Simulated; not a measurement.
## GeS2 monolayer (2H): modes against biaxial strain in the plane of the sheet

Aim: how do the optical modes of GeS2 monolayer (2H) shift and split under this strain?

Main program and level: unnamed code; DFT PBE, scalar-relativistic, plane waves, PAW; PAW set soft_1.

## Step 1: The starting structure

The cell holds 3 atoms: 1 Ge and 2 S. Cell: a = 3.470 Å, b = 3.470 Å, c = 30.000 Å, α = 90.0°, β = 90.0°, γ = 120.0°. Vacuum lies along c. The height across the vacuum is the one that the program set for its solve, not the one typed.

## Step 2: Relaxation

The cell and atoms are relaxed, since residual forces and stress would shift the frequencies. The program lengthens the typed cell of 20.0 Å along the normal to 30.0 Å, as its cut-off of the electrostatics needs, and moves no atom.

Input file input.yaml:

```yaml
crystal:
  lattice:
    - [3.47, 0.0, 0.0]
    - [-1.735, 3.00511, 0.0]
    - [0.0, 0.0, 20.0]
  atoms:
    - { symbol: Ge, position: [0.333333, 0.666667, 0.5] }
    - { symbol: S, position: [0.666667, 0.333333, 0.5775] }
    - { symbol: S, position: [0.666667, 0.333333, 0.4225] }
  periodic: [true, true, false]
kpoints:
  mp_grid: { grid: [15, 15, 1] }
hamiltonian:
  xc: pbe
  pseudopotentials: { kind: paw, paw: { folder: soft_1 } }
scf:
  occupations: { method: gaussian, width: 0.1 }
output:
  forces: true
  stress: true
  eigenvalues: true
  write_density: true
  write_potential: true
  elf: true
  volumetric_format: npy
relax:
  adjacent_minimum: "off"
  f_tol: 0.005
  max_steps: 80
  cell: { stress_2d_tol: 0.02 }
```

Launch:

```sh
> dft run input.yaml --threads 4 --pin off --max-ram 16384MiB --backend cpu --events-out ev --progress --plain --runs-dir out
```

Numbers of over 12 decimals in the logs are rounded to 6 here.

Output:

```text
Warning: crystal.periodic: the lattice vector that does not repeat stood 0.000° off the slab's normal, 20.000 Å along it as the deck builds it. The run solves the slab on a vector along the normal, 30.000 Å long, with every atom where it was (on the deck's vector they left 16.90 Å outside them, and the widest stretch free of ions among them is 1.55 Å). A fractional position that the run reports is one of the run's ce [...]
Warning: the atoms were moved onto the symmetric positions of the space group found under crystal.symmetry.tolerance 1.0e-5 (fractional; no operation is sought that the atoms, as they stand in a round, miss by more than twice it, and no atom is moved by as much as it), and the run uses the moved positions. Before a round's move an operation carried an atom to 4.63e-6 Å from where it should land, the largest such dist [...]
crystal.periodic: the lattice vector that does not repeat stood 0.000° off the slab's normal, 20.000 Å along it as the deck builds it. The run solves the slab on a vector along the normal, 30.000 Å long, with every atom where it was (on the deck's vector they left 16.90 Å outside them, and the widest stretch free of ions among them is 1.55 Å). A fractional position that the run reports is one of the run's cell, which [...]
Engine: dft, aarch64-unknown-linux-gnu
Pseudopotentials: kind: paw
Pseudopotential: Ge, paw, valence charge 14, recommended cutoff 420 eV (normal), soft_1/Ge.paw
Pseudopotential: S, paw, valence charge 6, recommended cutoff 420 eV (normal), soft_1/S.paw
Functional definition: PBE
  parameter kappa = 0.804
  parameter beta = 0.066725
  exchange = pbe_x(kappa = kappa, mu = beta*pi^2/3)
  correlation = pbe_c(beta = beta)
Crystal: 3 atoms, lattice volume = 312.832 Å³
Basis set: ecut = 420 eV, 6083 PW (Γ), exchange–correlation on 48×48×432 points (8 copies of the dense FFT grid, shifted against one another)
Bands: 17, of which v1, the nominal top of the filled ones, is band 13 counted from 1 (12 counted from 0)
Symmetry: 12 space group operations
Space group: P-6m2 (ITA 187), of the structure as read, at distance tolerance 6.8e-5 Å
k-points: 27 of 225 (time reversal used)
Non-local potential: Ge, projectors of the file, l = 0: 2, l = 1: 2, l = 2: 3, l = 3: 1
Non-local potential: S, projectors of the file, l = 0: 2, l = 1: 2, l = 2: 1
PAW form: soft (Blöchl's): semilocal exchange-correlation on the pseudo side does not see the compensation charge
PAW one-centre angular grid: Ge, 590 points (default); XC on 64 Gauss nodes
PAW one-centre angular grid: S, 110 points (default); XC on 64 Gauss nodes
Initial density: superposition of atomic densities (neutral atoms: chi_scale 0, normalization atom)
Initial wavefunctions: pseudopotential atomic-orbital guess
Functional: x = pbe(κ = 0.804, μ = 0.219515), c = pbe(β = 0.066725)
SCF iter   1: F=—  HF=-6098.987786 eV  |F-HF|=—  |Δ(HF+E_count)|=         —  Δρ=1.99e-2  dr2=1.62e0  ethr=3.10e-3  ⟨swp⟩=13.7  Hψ=4167  notcnv=0
preconditioner: auto → LDOS  [insulator: Δε(μ)=0.178 eV  Ē_g=9.449 eV  σ=0.100 eV  W_gap=0.79  n_scr=16 (ndim 8)  ℏωp=8.4 eV  f_vac=0.763  D(μ)=0.24/eV (n_scr^D=2)  ε∞_Penn≈1.8  β→1.0]
SCF iter   2: F=—  HF=-6099.309147 eV  |F-HF|=—  |Δ(HF+E_count)|=   3.21e-1  Δρ=1.83e-2  dr2=2.90e0  ethr=3.10e-3  ⟨swp⟩=5.1  Hψ=1514  notcnv=0
SCF iter   3: F=—  HF=-6098.577979 eV  |F-HF|=—  |Δ(HF+E_count)|=   7.31e-1  Δρ=2.41e-3  dr2=1.47e-2  ethr=3.10e-3  ⟨swp⟩=5.0  Hψ=1513  notcnv=0
SCF iter   4: F=—  HF=-6098.579942 eV  |F-HF|=—  |Δ(HF+E_count)|=   1.96e-3  Δρ=5.92e-4  dr2=2.66e-3  ethr=5.65e-5  ⟨swp⟩=2.7  Hψ=998  notcnv=0
SCF iter   5: F=—  HF=-6098.579320 eV  |F-HF|=—  |Δ(HF+E_count)|=   6.21e-4  Δρ=1.12e-4  dr2=2.95e-5  ethr=1.02e-5  ⟨swp⟩=2.6  Hψ=880  notcnv=0
SCF iter   6: F=—  HF=-6098.579422 eV  |F-HF|=—  |Δ(HF+E_count)|=   1.02e-4  Δρ=3.68e-5  dr2=3.37e-6  ethr=1.14e-7  ⟨swp⟩=4.0  Hψ=1145  notcnv=0
SCF iter   7: F=—  HF=-6098.579427 eV  |F-HF|=—  |Δ(HF+E_count)|=   4.45e-6  Δρ=8.60e-6  dr2=3.55e-7  ethr=1.30e-8  ⟨swp⟩=2.4  Hψ=868  notcnv=0
SCF iter   8: F=-6098.579427 eV  HF=-6098.579427 eV  |F-HF|=1.73e-7  |Δ(HF+E_count)|=   4.49e-7  Δρ=1.72e-6  dr2=7.09e-9  ethr=3.85e-10  ⟨swp⟩=21.2  Hψ=5733  notcnv=0
SCF 1 converged in 8 iterations: F = -6098.579427 eV  dr2 = 7.09e-9
  greatest PAW one-centre occupation: 0.999 electrons in one spin orbital (limit 2), on the Ge atom at site 0 (counted from 0), in its partial waves of l = 2
relax step   1: F+E_penalty+E_count = -6098.57942742 eV  Δ(F+E_penalty+E_count) = +0.000e0 eV  max|allowed force component| = 2.683e-1 eV/Å  Δτ_max = 0.0000 Å  P = -2.793 N/m  Ω = 312.832 Å³  fix = [c, alpha, beta]  reactions: c -0.000 N/m  (8 SCF iters, dr2 threshold 1.00e-7 eV, accepted)
Crystal: 3 atoms, lattice volume = 299.596 Å³
Basis set: ecut = 420 eV, 5909 PW (Γ), exchange–correlation on 48×48×432 points (8 copies of the dense FFT grid, shifted against one another)
Initial density: handed on by an earlier stage of this run
Initial wavefunctions: those handed on with the density
iter 1 solved again at ethr=1.85e-5 eV; its pass at ethr=3.10e-3 eV (dr2=4.81e-3 eV) is discarded
SCF iter   1: F=—  HF=-6098.626426 eV  |F-HF|=—  |Δ(HF+E_count)|=         —  Δρ=9.41e-4  dr2=5.89e-3  ethr=1.85e-5  ⟨swp⟩=3.7  Hψ=4314  notcnv=0
preconditioner: auto → LDOS  [metal: Δε(μ)=0.080 eV  Ē_g=9.385 eV  σ=0.100 eV  W_gap=0.38  n_scr=16 (ndim 8)  ℏωp=8.6 eV  f_vac=0.765  D(μ)=1.22/eV (n_scr^D=8)  β→1.0]
SCF iter   2: F=—  HF=-6098.626089 eV  |F-HF|=—  |Δ(HF+E_count)|=   3.38e-4  Δρ=7.51e-4  dr2=5.05e-3  ethr=1.85e-5  ⟨swp⟩=4.0  Hψ=1063  notcnv=0
SCF iter   3: F=—  HF=-6098.624934 eV  |F-HF|=—  |Δ(HF+E_count)|=   1.16e-3  Δρ=1.12e-4  dr2=9.66e-5  ethr=1.85e-5  ⟨swp⟩=3.0  Hψ=721  notcnv=0
SCF iter   4: F=—  HF=-6098.624968 eV  |F-HF|=—  |Δ(HF+E_count)|=   3.45e-5  Δρ=2.82e-5  dr2=2.13e-6  ethr=3.72e-7  ⟨swp⟩=3.7  Hψ=1103  notcnv=0
SCF iter   5: F=—  HF=-6098.624969 eV  |F-HF|=—  |Δ(HF+E_count)|=   4.89e-7  Δρ=1.14e-5  dr2=4.03e-7  ethr=1.15e-9  ⟨swp⟩=21.2  Hψ=6479  notcnv=0
SCF iter   6: F=-6098.624969 eV  HF=-6098.624969 eV  |F-HF|=1.37e-7  |Δ(HF+E_count)|=   7.21e-7  Δρ=2.81e-6  dr2=1.77e-8  ethr=1.15e-9  ⟨swp⟩=14.6  Hψ=4602  notcnv=0
SCF 2 converged in 6 iterations: F = -6098.624969 eV  dr2 = 1.77e-8
relax step   2: F+E_penalty+E_count = -6098.62496938 eV  Δ(F+E_penalty+E_count) = -4.554e-2 eV  max|allowed force component| = 2.652e-1 eV/Å  Δτ_max = 0.0023 Å  P = -0.491 N/m  Ω = 299.596 Å³  energy of the carried Pulay correction = +4.088e-4 eV  fix = [c, alpha, beta]  reactions: c -0.000 N/m  (6 SCF iters, dr2 threshold 3.00e-7 eV, accepted)
Crystal: 3 atoms, lattice volume = 297.209 Å³
Basis set: ecut = 420 eV, 5825 PW (Γ), exchange–correlation on 48×48×432 points (8 copies of the dense FFT grid, shifted against one another)
iter 1 solved again at ethr=4.10e-5 eV; its pass at ethr=3.10e-3 eV (dr2=1.07e-2 eV) is discarded
SCF iter   1: F=—  HF=-6098.592570 eV  |F-HF|=—  |Δ(HF+E_count)|=         —  Δρ=2.15e-3  dr2=1.02e-2  ethr=4.10e-5  ⟨swp⟩=3.1  Hψ=3961  notcnv=0
preconditioner: auto → LDOS  [metal: Δε(μ)=0.052 eV  Ē_g=9.659 eV  σ=0.100 eV  W_gap=0.27  n_scr=16 (ndim 8)  ℏωp=8.6 eV  f_vac=0.770  D(μ)=0.77/eV (n_scr^D=6)  β→1.0]
SCF iter   2: F=—  HF=-6098.590740 eV  |F-HF|=—  |Δ(HF+E_count)|=   1.83e-3  Δρ=6.95e-4  dr2=1.91e-3  ethr=3.91e-5  ⟨swp⟩=2.0  Hψ=674  notcnv=0
SCF iter   3: F=—  HF=-6098.590218 eV  |F-HF|=—  |Δ(HF+E_count)|=   5.22e-4  Δρ=1.59e-4  dr2=2.06e-4  ethr=7.36e-6  ⟨swp⟩=3.3  Hψ=880  notcnv=0
SCF iter   4: F=—  HF=-6098.590205 eV  |F-HF|=—  |Δ(HF+E_count)|=   1.38e-5  Δρ=3.86e-5  dr2=1.15e-5  ethr=7.94e-7  ⟨swp⟩=2.9  Hψ=771  notcnv=0
SCF iter   5: F=—  HF=-6098.590203 eV  |F-HF|=—  |Δ(HF+E_count)|=   1.56e-6  Δρ=9.03e-6  dr2=3.09e-7  ethr=4.44e-8  ⟨swp⟩=3.3  Hψ=916  notcnv=0
SCF iter   6: F=-6098.590203 eV  HF=-6098.590203 eV  |F-HF|=7.88e-8  |Δ(HF+E_count)|=   1.77e-7  Δρ=2.84e-6  dr2=2.24e-8  ethr=1.15e-9  ⟨swp⟩=20.0  Hψ=5610  notcnv=0
SCF 3 converged in 6 iterations: F = -6098.590203 eV  dr2 = 2.24e-8
relax step   3: F+E_penalty+E_count = -6098.59020332 eV  Δ(F+E_penalty+E_count) = +3.477e-2 eV  max|allowed force component| = 8.606e-1 eV/Å  Δτ_max = 0.0668 Å  P = +0.317 N/m  Ω = 297.209 Å³  energy of the carried Pulay correction = +4.844e-4 eV  fix = [c, alpha, beta]  (6 SCF iters, dr2 threshold 3.00e-7 eV, rejected (line search))
[...]
relax step   4: F+E_penalty+E_count = -6098.63073574 eV  Δ(F+E_penalty+E_count) = -5.766e-3 eV  max|allowed force component| = 3.584e-2 eV/Å  Δτ_max = 0.0152 Å  P = +0.028 N/m  Ω = 297.378 Å³  energy of the carried Pulay correction = +4.790e-4 eV  fix = [c, alpha, beta]  reactions: c +0.000 N/m  (10 SCF iters, accepted)
[...]
relax step   5: F+E_penalty+E_count = -6098.63082254 eV  Δ(F+E_penalty+E_count) = -8.680e-5 eV  max|allowed force component| = 6.415e-4 eV/Å  Δτ_max = 0.0025 Å  P = -0.001 N/m  Ω = 297.582 Å³  energy of the carried Pulay correction = +4.725e-4 eV  fix = [c, alpha, beta]  reactions: c -0.000 N/m  (4 SCF iters, dr2 threshold 8.03e-8 eV, accepted)
Initial wavefunctions: pseudopotential atomic-orbital guess (no wavefunctions were taken with the density)
iter 1 solved again at ethr=1.09e-6 eV; its pass at ethr=3.10e-3 eV (dr2=2.83e-4 eV) is discarded
SCF iter   1: F=—  HF=-6098.630350 eV  |F-HF|=—  |Δ(HF+E_count)|=         —  Δρ=1.44e-5  dr2=2.12e-7  ethr=1.09e-6  ⟨swp⟩=4.9  Hψ=5986  notcnv=0
eigensolver tolerance schedule: the retry pair's looser diagonalisation over-reported the residual by 1332.11 of it (diagonalisation noise at 0.88 of the residual, at the tolerance the schedule requests for it); recorded, not acted on — ethr = c·dr2/N_el stays at c = 1.0e-1
SCF iter   2: F=—  HF=-6098.630364 eV  |F-HF|=—  |Δ(HF+E_count)|=   1.43e-5  Δρ=6.36e-6  dr2=3.14e-7  ethr=8.17e-10  ⟨swp⟩=5.0  Hψ=1557  notcnv=0
SCF iter   3: F=—  HF=-6098.630364 eV  |F-HF|=—  |Δ(HF+E_count)|=   8.23e-8  Δρ=1.89e-6  dr2=1.67e-8  ethr=8.17e-10  ⟨swp⟩=2.6  Hψ=869  notcnv=0
SCF iter   4: F=—  HF=-6098.630364 eV  |F-HF|=—  |Δ(HF+E_count)|=   5.08e-9  Δρ=5.03e-7  dr2=2.04e-9  ethr=6.44e-11  ⟨swp⟩=3.0  Hψ=992  notcnv=0
SCF iter   5: F=—  HF=-6098.630364 eV  |F-HF|=—  |Δ(HF+E_count)|=   5.26e-9  Δρ=9.56e-8  dr2=1.51e-11  ethr=7.85e-12  ⟨swp⟩=3.2  Hψ=865  notcnv=0
SCF iter   6: F=-6098.630364 eV  HF=-6098.630364 eV  |F-HF|=2.91e-10  |Δ(HF+E_count)|=   1.15e-9  Δρ=2.12e-8  dr2=8.58e-13  ethr=1.00e-12  ⟨swp⟩=14.5  Hψ=4010  notcnv=0
SCF 6 converged in 6 iterations: F = -6098.630364 eV  dr2 = 8.58e-13
relax step   6: F+E_penalty+E_count = -6098.63036435 eV  Δ(F+E_penalty+E_count) = +4.582e-4 eV  max|allowed force component| = 9.895e-4 eV/Å  Δτ_max = 0.0000 Å  P = -0.002 N/m  Ω = 297.582 Å³  fix = [c, alpha, beta]  reactions: c -0.000 N/m  stress off target by 2.19e-3 N/m on what of the cell is left free  SCF on the basis re-selected at this cell (its energy is not comparable with the rows above)  (6 SCF iters)
basis re-selected at this cell: Δ(F+E_penalty+E_count) = +4.582e-4 eV, ΔP = -0.001 N/m vs the last step (what re-selecting the basis moved, of the pressure what is left beyond the Pulay correction that the steps carried, after the strain that the cell walked since its last selection, with what the two solves' SCF thresholds leave and, on support functions, any second-order correction that the steps lacked; it is no m [...]
SCF converged after 6 iterations
Free energy (F): -6098.630364 eV
Harris-Foulkes:  -6098.630364 eV  (|F-HF|=2.91e-10)
Internal energy: -6098.624925 eV  (E = F + TS)
E sigma→0 (E₀):  -6098.627645 eV
Entropy (-TS):   -0.005439 eV (-1.813 meV/atom)
Fermi energy:    -5.974376 eV
--- Per-component energies (eV) ---
  E_band       = -499.193833
  E_kinetic    = 301.590136
  E_local      = -40448.389988  (includes V_loc(G=0)·N_el)
  E_nonlocal   = 289.451326
  E_hartree    = 19950.752236
  E_xc         = -246.971395
  E_vxc        = -227.365650  (∫ρ·V_xc dr)
  E_paw        = -3233.424475  (= ΣΔE_a)
  E_vpaw       = -315.984187  (= ΣTr[D̂ρ^β])
  E_aug_tail   = 0.000016  (compensation charges beyond the density's cutoff)
  E_ewald      = 17288.367218
  E_smearing   = -0.005439  (= −TS)
  E_closure    = -0.000000  (closes the sum)
  Σ components = -6098.630364   (vs F -6098.630364, Δ=0.00e0)
--- Forces (eV/Å), atoms counted from 1 ---
  atom   1  Ge    -0.00000000     0.00000000     0.00000000
  atom   2  S      0.00000000     0.00000000     0.00098954
  atom   3  S      0.00000000     0.00000000    -0.00098954
  max |Σ_I F_I| component: 7.86e-17 eV/Å
--- 2D stress c σ (N/m, compression-positive) ---
       -0.002185       0.000000       0.000000
        0.000000      -0.002185       0.000000
        0.000000       0.000000       0.000000
  P = ½ c Tr σ = -0.0022 N/m
--- Band table (eV; the first three rows and the last of 27) ---
  k-point 0: bands = [... 9 lower, -6.9807, -6.9807, -5.8632, -5.8632, -5.0447, -1.7091, -1.7091, -1.1777]
  k-point 1: bands = [... 9 lower, -7.5368, -7.0925, -6.1749, -5.9150, -4.6866, -1.8771 (-1.8771°), -1.5774, -0.9458]
  k-point 2: bands = [... 9 lower, -8.0027, -7.3785, -6.8676, -6.0556, -4.3319, -2.1501, -1.2623, -0.5124]
  k-point 26: bands = [... 9 lower, -10.4705, -9.7673, -8.9382, -6.3408, -5.1439, -3.3947, 0.1104, 1.0132]
  ° read free of the cell's end (the report's vacuum.weakly_bound_levels)
--- Relaxed structure (5 steps of the walk, 4 accepted, 1 SCFs on fresh bases) ---
  F+E_penalty+E_count = -6098.63036435 eV   max|allowed force component| = 9.895e-4 eV/Å   (the final SCF, on the basis selected at the relaxed cell)
  cell:  # Å, volume = 297.5819 Å³
    - [3.384366, 0, 0.0]
    - [-1.692183, 2.930947, 0.0]
    - [0.0, 0.0, 30.0]
  atoms:
    - { symbol: Ge, position: [0.333333, 0.666667, 0.333333] }
    - { symbol: S, position: [0.666667, 0.333333, 0.384487] }
    - { symbol: S, position: [0.666667, 0.333333, 0.282180] }
```

Wall time 31 s (4 threads of Arm Neoverse V1, shared host); peak memory 0.62 GiB; 2 min of CPU time.

The steps of the relaxation:

```csv
step,energy less that of the first step (eV),largest force component (eV/Å),volume (Å³)
1,0.0000,0.2683,312.83
2,-0.0455,0.2652,299.60
3,-0.0108,0.8606,297.21
4,-0.0513,0.0358,297.38
5,-0.0514,0.0006,297.58
6*,-0.0509,0.0010,297.58
```

Relaxation steps marked * repeat the geometry before them on a plane-wave basis chosen anew for their cell, so energy and pressure can jump there. Relaxation step 3 was tried and not accepted.

The run keeps the 12 symmetry operations that it works with, so distortions that break them were not tested.

```csv
cell as run,before,after,change
a (Å),3.470,3.384,-2.5 %
b (Å),3.470,3.384,-2.5 %
```

The atoms that moved most (Å, along periodic axes as changes of fractional coordinates times the final cell, across vacuum about the mean position):

```csv
atom,dx,dy,dz,length
S2,0.000,0.000,-0.015,0.015
S3,0.000,0.000,0.015,0.015
```

The relaxed structure:

```xyz
3
Lattice="3.3844 0.0000 0.0000 -1.6922 2.9309 0.0000 0.0000 0.0000 30.0000" Properties=species:S:1:pos:R:3
Ge    0.0000    1.9540   10.0000
S     1.6922    0.9770   11.5346
S     1.6922    0.9770    8.4654
```

Numbers from this step:

```yaml
gap_on_the_k_mesh: 0 eV
area_per_atom: 3.306 Å²
```

Valence density in the ac plane at fractional y = 0.333, with atoms of S within 0.2 Å of it. It is the smooth field of the valence electrons, not physical close to the nuclei.

Ten steps, logarithmic in the rise over the least value, from '_' (0.00 × 1e-1 e/Å³) to '@' (9.89 × 1e-1 e/Å³), each cell a mean:
```
__________________________________
__________________________________
__________________________________
__________________________________
__________________________________
__________________________________
__________________________________
__________________________________
__________________________________
__________________________________
__________________________________
__________________________________
__________________________________
--::......::--==++++********++==--
##++++==++**##%%@@@@@@@@@@@@@@@@%%
################%%%%%%%%%%%%%%%%##
####******####%%%%@@@@@@@@@@@@%%%%
**++======++##%%@@@@@@@@@@@@@@@@%%
::..........::----============--::
__________________________________
__________________________________
__________________________________
__________________________________
__________________________________
```
Columns run along a (3.4 Å), rows up along c (30.0 Å). Atoms in or near the plane, at fractional coordinates: S at (0.67, 0.38), S at (0.67, 0.28).

Electrostatic potential energy in the ac plane at fractional y = 0.333, with atoms of S within 0.2 Å of it. With pseudopotentials it is smooth inside the atoms' cores, unlike the true potential.

Ten even steps from '_' (-32 eV) to '@' (0 eV), each cell a mean:
```
@@@@@@@@@@@@@@@@@@@@@@@@@@@@@@@@@@
@@@@@@@@@@@@@@@@@@@@@@@@@@@@@@@@@@
@@@@@@@@@@@@@@@@@@@@@@@@@@@@@@@@@@
@@@@@@@@@@@@@@@@@@@@@@@@@@@@@@@@@@
@@@@@@@@@@@@@@@@@@@@@@@@@@@@@@@@@@
@@@@@@@@@@@@@@@@@@@@@@@@@@@@@@@@@@
@@@@@@@@@@@@@@@@@@@@@@@@@@@@@@@@@@
@@@@@@@@@@@@@@@@@@@@@@@@@@@@@@@@@@
@@@@@@@@@@@@@@@@@@@@@@@@@@@@@@@@@@
@@@@@@@@@@@@@@@@@@@@@@@@@@@@@@@@@@
@@@@@@@@@@@@@@@@@@@@@@@@@@@@@@@@@@
@@@@@@@@@@@@@@@@@@@@@@@@@@@@@@@@@@
@@@@@@@@@@@@@@@@@@@@@@@@@@@@@@@@@@
@@@@@@@@@@@@@@@@@@@@@@@@@@@@@@@@@@
%%@@@@@@@@%%%%++::____________--**
####******######**++++====++**####
################++==--------==**##
%%@@@@@@@@@@%%**--::........::==##
@@@@@@@@@@@@@@@@@@@@@@@@@@@@@@@@@@
@@@@@@@@@@@@@@@@@@@@@@@@@@@@@@@@@@
@@@@@@@@@@@@@@@@@@@@@@@@@@@@@@@@@@
@@@@@@@@@@@@@@@@@@@@@@@@@@@@@@@@@@
@@@@@@@@@@@@@@@@@@@@@@@@@@@@@@@@@@
@@@@@@@@@@@@@@@@@@@@@@@@@@@@@@@@@@
```
Columns run along a (3.4 Å; values clipped at the 3rd and 97th percentile), rows up along c (30.0 Å). Atoms in or near the plane, at fractional coordinates: S at (0.67, 0.38), S at (0.67, 0.28).

(Part 1 of 3 ends here.)

[Logs are printed without paths, hosts, clocks, repeated set-up lines and the standing remarks that a program may print on its own settings, such as how far it seeks lower states.]

[Hosts, paths, dates, database ids (printed as entryN), source tags and the programs' standing remarks are cut or masked in the printed files.]
